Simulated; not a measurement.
**Stack of 1T-SrBr2 under Bi2Se3 quintuple layer, upper layer turned by 180° in a perpendicular field**

Aim: how the stack of 1T-SrBr2 under Bi2Se3 quintuple layer, upper layer turned by 180° screens a field along its normal, and what the field does to its bands. A positive field points along +c.

Main program and level: unnamed code; plane-wave DFT, PBE-D3(BJ), built-in PAW, in the first sound run; inputs show where later runs differ.

**1. Set-up**

The cell holds 8 atoms: 2 Br, 1 Sr, 3 Se and 2 Bi. Cell: a = 4.224 Å, b = 4.224 Å, c = 59.036 Å, α = 90.0°, β = 90.0°, γ = 120.0°. Regions: layer 1: 1T-SrBr2, 3 atoms (2 Br and 1 Sr); layer 2: Bi2Se3 quintuple layer, 5 atoms (3 Se and 2 Bi). Vacuum lies along c.

**2. Relaxing the slab**

The starting cell is a guess, so the in-plane lattice and the atoms are relaxed first, with the slab cut off from its images along the normal.

The input, input.yaml:

```yaml
crystal:
  lattice:
    - [4.2241325, 0.0, 0.0]
    - [-2.11206625, 3.658206054, 0.0]
    - [0.0, 0.0, 59.0356384248]
  atoms:
    - { symbol: Br, position: [0.6666666667, 0.3333333333, 0.3811257166] }
    - { symbol: Sr, position: [0.0, 0.0, 0.4123410852] }
    - { symbol: Br, position: [0.3333333333, 0.6666666667, 0.4435564537] }
    - { symbol: Se, position: [0.0, 0.0, 0.4969140541] }
    - { symbol: Bi, position: [0.6666666667, 0.3333333333, 0.5248632733] }
    - { symbol: Se, position: [0.3333333333, 0.6666666667, 0.5578941687] }
    - { symbol: Bi, position: [0.0, 0.0, 0.5909250642] }
    - { symbol: Se, position: [0.6666666667, 0.3333333333, 0.6188742834] }
  periodic: [true, true, false]
kpoints:
  mp_grid: { grid: [12, 12, 1] }
hamiltonian:
  xc: pbe
  dispersion: d3bj
scf:
  occupations: { method: fermi_dirac, width: 0.05 }
  convergence: { dr2_threshold: 1.0e-09 }
relax:
  f_tol: 0.004
  max_steps: 90
  cell: {}
output:
  write_potential: true
  write_density: true
  volumetric_format: npy
```

Command:

```
dft run input.yaml --threads 4 --pin off --max-ram 12288MiB --backend cpu --events-out ev --progress --plain --runs-dir out
```

Numbers of over 12 decimals in the logs are rounded to 6 here.

The program printed:

```text
Warning: relax.cell: scf.convergence.dr2_threshold = 1e-9 eV is looser than the 1.38477324058e-10 eV advised for a relaxation that steers and ends on the stress (1e-10 eV for each atom of the cell: 8, times the square of relax.cell.stress_2d_tol = 0.05 N/m over 24.0 Å (the atoms' height at the walk's start and 5 Å past either face), 2.080e-2 GPa, over a crystal's default 0.05). What an SCF threshold leaves in a stress goes as its square root, and in the free energy as the threshold itself, and one threshold admits the most on a small cell: [figures from the program's tests cut] Set scf.convergence.dr2_threshold to 1.38477324058e-10 eV or tighter. [rest of the remark cut]
Engine: dft, x86_64-unknown-linux-gnu
Pseudopotentials: kind: paw
Pseudopotential: Br, paw, valence charge 7, recommended cutoff 420 eV (normal), Br.paw
Pseudopotential: Sr, paw, valence charge 10, recommended cutoff 420 eV (normal), Sr.paw
Pseudopotential: Se, paw, valence charge 16, recommended cutoff 420 eV (normal), Se.paw
Pseudopotential: Bi, paw, valence charge 15, recommended cutoff 420 eV (normal), Bi.paw
Functional definition: PBE
  parameter kappa = 0.804
  parameter beta = 0.066725
  exchange = pbe_x(kappa = kappa, mu = beta*pi^2/3)
  correlation = pbe_c(beta = beta)
Crystal: 8 atoms, lattice volume = 912.263 Å³
Basis set: ecut = 420 eV, 17699 PW (Γ), exchange–correlation on 60×60×800 points (8 copies of the dense FFT grid, shifted against one another)
Bands: 62, of which v1, the nominal top of the filled ones, is band 51 counted from 1 (50 counted from 0)
Symmetry: 6 space group operations
Space group: P3m1 (ITA 156), of the structure as read, at distance tolerance 9.7e-5 Å
k-points: 19 of 144 (time reversal used)
Non-local potential: Br, projectors of the file, l = 0: 2, l = 1: 2, l = 2: 2
Non-local potential: Sr, projectors of the file, l = 0: 3, l = 1: 2, l = 2: 2
Non-local potential: Se, projectors of the file, l = 0: 2, l = 1: 2, l = 2: 3, l = 3: 1
Non-local potential: Bi, projectors of the file, l = 0: 2, l = 1: 2, l = 2: 2, l = 3: 2
PAW form: soft (Blöchl's): semilocal exchange-correlation on the pseudo side does not see the compensation charge
PAW one-centre angular grid: Br, 110 points (default); XC on 64 Gauss nodes
PAW one-centre angular grid: Sr, 110 points (default); XC on 64 Gauss nodes
PAW one-centre angular grid: Se, 590 points (default); XC on 64 Gauss nodes
PAW one-centre angular grid: Bi, 590 points (default); XC on 64 Gauss nodes
Initial density: superposition of atomic densities (neutral atoms: chi_scale 0, normalization atom), corrected by the library's trained network
Initial wavefunctions: pseudopotential atomic-orbital guess
Functional: x = pbe(κ = 0.804, μ = 0.219515), c = pbe(β = 0.066725)
SCF iter   1: F=—  HF=-50321.184784 eV  |F-HF|=—  |Δ(HF+E_count)|=         —  Δρ=6.07e-4  dr2=3.70e-2  ethr=1.77e-3  ⟨swp⟩=20.0  Hψ=8262  notcnv=0  defer=27
preconditioner: auto → Resta (q_TF=auto, 1.894 Å⁻¹)  ε∞=1.8  [insulator: Δε(μ)=0.946 eV  Ē_g=9.128 eV  σ=0.050 eV  W_gap=1.00  n_scr=124 (ndim 8)  ℏωp=8.2 eV  f_vac=0.706  D(μ)=0.00/eV (n_scr^D=0)  ε∞_Penn≈1.8  vacuum switching on, ρ_ref=6.0e-3 e/Å³]
SCF iter   2: F=—  HF=-50321.188117 eV  |F-HF|=—  |Δ(HF+E_count)|=   3.33e-3  Δρ=8.61e-4  dr2=8.90e-2  ethr=3.63e-5  ⟨swp⟩=3.7  Hψ=2740  notcnv=0  defer=71
SCF iter   3: F=—  HF=-50321.190112 eV  |F-HF|=—  |Δ(HF+E_count)|=   1.99e-3  Δρ=8.28e-4  dr2=1.51e-1  ethr=3.63e-5  ⟨swp⟩=2.9  Hψ=1523  notcnv=0  defer=71
SCF iter   4: F=—  HF=-50321.185806 eV  |F-HF|=—  |Δ(HF+E_count)|=   4.31e-3  Δρ=5.79e-4  dr2=6.47e-2  ethr=3.63e-5  ⟨swp⟩=1.9  Hψ=1463  notcnv=0  defer=61
SCF iter   5: F=—  HF=-50321.182427 eV  |F-HF|=—  |Δ(HF+E_count)|=   3.38e-3  Δρ=1.69e-4  dr2=3.01e-3  ethr=3.63e-5  ⟨swp⟩=2.0  Hψ=1400  notcnv=0  defer=61
SCF iter   6: F=—  HF=-50321.182380 eV  |F-HF|=—  |Δ(HF+E_count)|=   4.78e-5  Δρ=6.03e-5  dr2=4.28e-5  ethr=2.95e-6  ⟨swp⟩=2.2  Hψ=1496  notcnv=0  defer=61
SCF iter   7: F=—  HF=-50321.182399 eV  |F-HF|=—  |Δ(HF+E_count)|=   1.94e-5  Δρ=2.10e-5  dr2=1.12e-5  ethr=4.19e-8  ⟨swp⟩=3.1  Hψ=2109  notcnv=0  defer=61
SCF iter   8: F=—  HF=-50321.182392 eV  |F-HF|=—  |Δ(HF+E_count)|=   7.10e-6  Δρ=8.89e-6  dr2=1.37e-6  ethr=1.10e-8  ⟨swp⟩=2.8  Hψ=1499  notcnv=0  defer=61
SCF iter   9: F=—  HF=-50321.181852 eV  |F-HF|=—  |Δ(HF+E_count)|=   5.40e-4  Δρ=3.41e-6  dr2=2.23e-7  ethr=1.34e-9  ⟨swp⟩=3.2  Hψ=2172  notcnv=0  defer=61
SCF iter  10: F=—  HF=-50321.181852 eV  |F-HF|=—  |Δ(HF+E_count)|=   1.06e-7  Δρ=1.11e-6  dr2=2.18e-8  ethr=2.19e-10  ⟨swp⟩=2.9  Hψ=2127  notcnv=0  defer=61
SCF iter  11: F=—  HF=-50321.181852 eV  |F-HF|=—  |Δ(HF+E_count)|=   9.63e-9  Δρ=4.94e-7  dr2=1.76e-9  ethr=2.14e-11  ⟨swp⟩=3.0  Hψ=1766  notcnv=0  defer=61
SCF iter  12: F=—  HF=-50321.181852 eV  |F-HF|=—  |Δ(HF+E_count)|=   6.61e-9  Δρ=1.77e-7  dr2=2.69e-9  ethr=1.00e-12  ⟨swp⟩=12.5  Hψ=9230  notcnv=0
SCF iter  13: F=-50321.181852 eV  HF=-50321.181852 eV  |F-HF|=7.13e-10  |Δ(HF+E_count)|=  6.33e-10  Δρ=1.00e-7  dr2=6.27e-10  ethr=1.00e-12  ⟨swp⟩=7.8  Hψ=7055  notcnv=0
SCF 1 converged in 13 iterations: F = -50321.181852 eV  dr2 = 6.27e-10
  greatest PAW one-centre occupation: 1.000 electrons in one spin orbital (limit 2), on the Se atom at site 3 (counted from 0), in its partial waves of l = 2
relax step   1: F+E_penalty+E_count = -50321.18185216 eV  Δ(F+E_penalty+E_count) = +0.000e0 eV  max|allowed force component| = 7.422e-1 eV/Å  Δτ_max = 0.0000 Å  P = -2.856 N/m  Ω = 912.263 Å³  fix = [c, alpha, beta]  reactions: c -0.000 N/m  (13 SCF iters, accepted)
Crystal: 8 atoms, lattice volume = 906.862 Å³
Basis set: ecut = 420 eV, 17567 PW (Γ), exchange–correlation on 60×60×800 points (8 copies of the dense FFT grid, shifted against one another)
Initial density: handed on by an earlier stage of this run
Initial wavefunctions: those handed on with the density
iter 1 solved again at ethr=1.18e-4 eV; its pass at ethr=3.10e-3 eV (dr2=1.21e-1 eV) is discarded
SCF iter   1: F=—  HF=-50321.311308 eV  |F-HF|=—  |Δ(HF+E_count)|=         —  Δρ=2.09e-3  dr2=1.35e-1  ethr=1.18e-4  ⟨swp⟩=4.4  Hψ=6580  notcnv=0  defer=1
preconditioner: auto → Resta (q_TF=auto, 1.896 Å⁻¹)  ε∞=1.8  [insulator: Δε(μ)=0.720 eV  Ē_g=9.353 eV  σ=0.050 eV  W_gap=1.00  n_scr=124 (ndim 8)  ℏωp=8.2 eV  f_vac=0.711  D(μ)=0.00/eV (n_scr^D=0)  ε∞_Penn≈1.8  vacuum switching on, ρ_ref=6.3e-3 e/Å³]
SCF iter   2: F=—  HF=-50321.305961 eV  |F-HF|=—  |Δ(HF+E_count)|=   5.35e-3  Δρ=1.74e-3  dr2=1.61e-1  ethr=1.18e-4  ⟨swp⟩=5.0  Hψ=2273  notcnv=0  defer=5
[...]
SCF 3 converged in 13 iterations: F = -50321.334921 eV  dr2 = 3.80e-10
relax step   3: F+E_penalty+E_count = -50321.33492129 eV  Δ(F+E_penalty+E_count) = -4.923e-2 eV  max|allowed force component| = 4.155e-2 eV/Å  Δτ_max = 0.1950 Å  P = -0.054 N/m  Ω = 909.670 Å³  energy of the carried Pulay correction = +6.747e-5 eV  fix = [c, alpha, beta]  reactions: c -0.000 N/m  (13 SCF iters, accepted)
[...]
relax step   4: F+E_penalty+E_count = -50321.33731343 eV  Δ(F+E_penalty+E_count) = -2.392e-3 eV  max|allowed force component| = 5.473e-2 eV/Å  Δτ_max = 0.1482 Å  P = +0.144 N/m  Ω = 910.581 Å³  energy of the carried Pulay correction = +4.374e-5 eV  fix = [c, alpha, beta]  reactions: c +0.000 N/m  (12 SCF iters, accepted)
[...]
relax step   5: F+E_penalty+E_count = -50321.33879143 eV  Δ(F+E_penalty+E_count) = -1.478e-3 eV  max|allowed force component| = 1.583e-2 eV/Å  Δτ_max = 0.0540 Å  P = +0.076 N/m  Ω = 912.814 Å³  energy of the carried Pulay correction = -1.433e-5 eV  fix = [c, alpha, beta]  reactions: c +0.000 N/m  (11 SCF iters, accepted)
[...]
relax step   6: F+E_penalty+E_count = -50321.33888352 eV  Δ(F+E_penalty+E_count) = -9.210e-5 eV  max|allowed force component| = 2.212e-3 eV/Å  Δτ_max = 0.0086 Å  P = +0.023 N/m  Ω = 913.312 Å³  energy of the carried Pulay correction = -2.724e-5 eV  fix = [c, alpha, beta]  reactions: c +0.000 N/m  (9 SCF iters, accepted)
[...]
relax step   7: F+E_penalty+E_count = -50321.33888239 eV  Δ(F+E_penalty+E_count) = +1.130e-6 eV  max|allowed force component| = 4.859e-4 eV/Å  Δτ_max = 0.0041 Å  P = +0.005 N/m  Ω = 913.713 Å³  energy of the carried Pulay correction = -3.765e-5 eV  fix = [c, alpha, beta]  reactions: c +0.000 N/m  (8 SCF iters, accepted)
Initial wavefunctions: pseudopotential atomic-orbital guess (no wavefunctions were taken with the density)
iter 1 solved again at ethr=1.35e-6 eV; its pass at ethr=3.10e-3 eV (dr2=1.37e-3 eV) is discarded
SCF iter   1: F=—  HF=-50321.337198 eV  |F-HF|=—  |Δ(HF+E_count)|=         —  Δρ=3.94e-5  dr2=3.09e-7  ethr=1.35e-6  ⟨swp⟩=6.2  Hψ=13143  notcnv=0  defer=2
eigensolver tolerance schedule: the retry pair's looser diagonalisation over-reported the residual by 4442.61 of it (diagonalisation noise at an unbounded share of the residual, at the tolerance the schedule requests for it); recorded, not acted on — ethr = c·dr2/N_el stays at c = 1.0e-1
SCF iter   2: F=—  HF=-50321.338055 eV  |F-HF|=—  |Δ(HF+E_count)|=   8.57e-4  Δρ=1.97e-5  dr2=1.14e-7  ethr=3.03e-10  ⟨swp⟩=5.6  Hψ=4164  notcnv=0  defer=1
SCF iter   3: F=—  HF=-50321.338754 eV  |F-HF|=—  |Δ(HF+E_count)|=   6.99e-4  Δρ=6.32e-6  dr2=5.79e-7  ethr=1.11e-10  ⟨swp⟩=3.8  Hψ=2289  notcnv=0  defer=1  recentre
SCF iter   4: F=—  HF=-50321.338897 eV  |F-HF|=—  |Δ(HF+E_count)|=   1.43e-4  Δρ=2.09e-6  dr2=4.93e-7  ethr=1.11e-10  ⟨swp⟩=2.6  Hψ=1615  notcnv=0  defer=1
SCF iter   5: F=—  HF=-50321.338918 eV  |F-HF|=—  |Δ(HF+E_count)|=   2.09e-5  Δρ=5.46e-7  dr2=1.26e-8  ethr=1.11e-10  ⟨swp⟩=2.4  Hψ=1454  notcnv=0  defer=1
SCF iter   6: F=-50321.338922 eV  HF=-50321.338922 eV  |F-HF|=4.09e-7  |Δ(HF+E_count)|=   3.33e-6  Δρ=1.76e-7  dr2=5.54e-10  ethr=1.00e-12  ⟨swp⟩=20.4  Hψ=10550  notcnv=0
SCF 8 converged in 6 iterations: F = -50321.338922 eV  dr2 = 5.54e-10
relax step   8: F+E_penalty+E_count = -50321.33892209 eV  Δ(F+E_penalty+E_count) = -3.970e-5 eV  max|allowed force component| = 4.803e-4 eV/Å  Δτ_max = 0.0000 Å  P = +0.006 N/m  Ω = 913.713 Å³  fix = [c, alpha, beta]  reactions: c +0.000 N/m  stress off target by 5.56e-3 N/m on what of the cell is left free  SCF on the basis re-selected at this cell (its energy is not comparable with the rows above)  (6 SCF iters)
basis re-selected at this cell: Δ(F+E_penalty+E_count) = -3.970e-5 eV, ΔP = +0.001 N/m vs the last step (what re-selecting the basis moved, of the pressure what is left beyond the Pulay correction that the steps carried, after the strain that the cell walked since its last selection, with what the two solves' SCF thresholds leave and, on support functions, any second-order correction that the steps lacked; it is no m [...]
WARN: The output density's exchange-correlation potential varies sharply where the density is thin. Do not read a vacuum level from v_tot or v_xc, or from such a field of the output density. On a cell that repeats whose density bears no net charge and no dipole along the vacuum's axis use v_es (v_loc + v_h of the components); under efield.dipole_correction with no amplitude use v_es + v_field, which holds any externa [...]
SCF converged after 6 iterations
Free energy (F): -50321.338922 eV
Harris-Foulkes:  -50321.338922 eV  (|F-HF|=4.09e-7)
Internal energy: -50321.338876 eV  (E = F + TS)
E sigma→0 (E₀):  -50321.338899 eV
Entropy (-TS):   -0.000046 eV (-0.006 meV/atom)
Fermi energy:    -5.574073 eV
--- Per-component energies (eV) ---
  E_band       = -2860.440038
  E_kinetic    = 1470.206489
  E_local      = -622995.177743  (includes V_loc(G=0)·N_el)
  E_nonlocal   = -320.276150
  E_hartree    = 309959.084374
  E_xc         = -1319.856179
  E_vxc        = -954.555190  (∫ρ·V_xc dr)
  E_paw        = -34247.194360  (= ΣΔE_a)
  E_vpaw       = 21.193020  (= ΣTr[D̂ρ^β])
  E_aug_tail   = -0.002613  (compensation charges beyond the density's cutoff)
  E_ewald      = 297134.196874
  E_disp       = -2.319568  (pairwise vdW)
  E_smearing   = -0.000046  (= −TS)
  E_closure    = 0.000000  (closes the sum)
  Σ components = -50321.338922   (vs F -50321.338922, Δ=0.00e0)
--- Forces (eV/Å), atoms counted from 1 ---
  atom   1  Br     0.00000000     0.00000000     0.00004281
  atom   2  Sr     0.00000000     0.00000000     0.00027040
  atom   3  Br     0.00000000    -0.00000000    -0.00048034
  atom   4  Se    -0.00000000    -0.00000000     0.00021080
  atom   5  Bi     0.00000000     0.00000000    -0.00008868
  atom   6  Se     0.00000000    -0.00000000     0.00001356
  atom   7  Bi     0.00000000    -0.00000000     0.00007313
  atom   8  Se    -0.00000000     0.00000000    -0.00004207
  max |Σ_I F_I| component: 3.86e-7 eV/Å
--- 2D stress c σ (N/m, compression-positive) ---
        0.005558       0.000000      -0.000000
        0.000000       0.005558      -0.000000
       -0.000000      -0.000000       0.000000
  P = ½ c Tr σ = 0.0056 N/m
--- Band table (eV; the first three rows and the last of 19) ---
  k-point 0: bands = [... 47 lower, -6.7387, -6.7387, -6.5655, -6.3431, -5.2968, -3.9627, -3.9627, -3.5187, ... 7 higher]
  k-point 1: bands = [... 47 lower, -6.9858, -6.6892, -6.3268, -6.1590, -4.8608, -4.2348, -3.8465, -3.1633, ... 7 higher]
  k-point 2: bands = [... 47 lower, -6.9610, -6.6479, -6.3848, -6.0654, -4.5240, -3.6087, -3.5809, -3.3115, ... 7 higher]
  k-point 18: bands = [... 47 lower, -7.9513, -7.0951, -6.2785, -6.2705, -3.4087, -2.8687, -2.8616, -1.5109, ... 7 higher]
  the weakly bound empty levels are not read free of the cell's end (no_gap_told)
--- Relaxed structure (7 steps of the walk, 7 accepted, 1 SCFs on fresh bases) ---
  F+E_penalty+E_count = -50321.33892209 eV   max|allowed force component| = 4.803e-4 eV/Å   (the final SCF, on the basis selected at the relaxed cell)
  cell:  # Å, volume = 913.7125 Å³
    - [4.227488, 1.2416181737336414e-19, 0]
    - [-2.113744, 3.661112, 0]
    - [0, 0, 59.0356384248]
  atoms:
    - { symbol: Br, position: [0.666667, 0.333333, 0.388047] }
    - { symbol: Sr, position: [-1.42645102958161e-17, -1.8503717076816678e-17, 0.417682] }
    - { symbol: Br, position: [0.333333, 0.666667, 0.447136] }
    - { symbol: Se, position: [-2.2625891142266333e-17, -1.8503717076816678e-17, 0.496866] }
    - { symbol: Bi, position: [0.666667, 0.333333, 0.522618] }
    - { symbol: Se, position: [0.333333, 0.666667, 0.554690] }
    - { symbol: Bi, position: [-2.8961161606473086e-17, -1.8503717076816678e-17, 0.586794] }
    - { symbol: Se, position: [0.666667, 0.333333, 0.612661] }
```

Elapsed: 4 min, on 4 threads of Intel Xeon Platinum 8488C (Sapphire Rapids), shared host; peak memory 2.1 GiB; 16 min of CPU time.

The steps of the relaxation:

| step | energy less that of the first step (eV) | largest force component (eV/Å) | volume (Å³) |
| --- | --- | --- | --- |
| 1 | 0.0000 | 0.7422 | 912.26 |
| 2 | -0.1038 | 0.5146 | 906.86 |
| 3 | -0.1531 | 0.0416 | 909.67 |
| 4 | -0.1555 | 0.0547 | 910.58 |
| 5 | -0.1569 | 0.0158 | 912.81 |
| 6 | -0.1570 | 0.0022 | 913.31 |
| 7 | -0.1570 | 0.0005 | 913.71 |
| 8* | -0.1571 | 0.0005 | 913.71 |

Relaxation steps marked * repeat the geometry before them on a plane-wave basis chosen anew for their cell, so energy and pressure can jump there.

The run keeps the 6 symmetry operations that it works with, so distortions that break them were not tested.

| cell as run | before | after | change |
| --- | --- | --- | --- |
| a (Å) | 4.224 | 4.227 | +0.1 % |
| b (Å) | 4.224 | 4.227 | +0.1 % |

The atoms that moved most (Å, along periodic axes as changes of fractional coordinates times the final cell, across vacuum about the mean position):

| atom | dx | dy | dz | length |
| --- | --- | --- | --- | --- |
| Br1 | 0.000 | 0.000 | 0.409 | 0.409 |
| Se8 | 0.000 | 0.000 | -0.367 | 0.367 |
| Sr2 | 0.000 | 0.000 | 0.315 | 0.315 |
| Bi7 | 0.000 | 0.000 | -0.244 | 0.244 |
| Br3 | 0.000 | 0.000 | 0.211 | 0.211 |
| Se6 | 0.000 | 0.000 | -0.189 | 0.189 |
| Bi5 | 0.000 | 0.000 | -0.133 | 0.133 |

The lattice constant a goes from 4.224 to 4.227 Å.

(Continued in part 2 of 4.)

[Logs are printed without paths, hosts, clocks, repeated set-up lines and the standing remarks that a program may print on its own settings, such as how far it seeks lower states.]

[Hosts, paths, dates, database ids (printed as entryN), source tags and the programs' standing remarks are cut or masked in the printed files.]

[Maps of the electrostatic potential energy from the program leave out the sawtooth potential of an applied field or a dipole correction, so their vacuum need not be flat; planar profiles and work functions include it.]
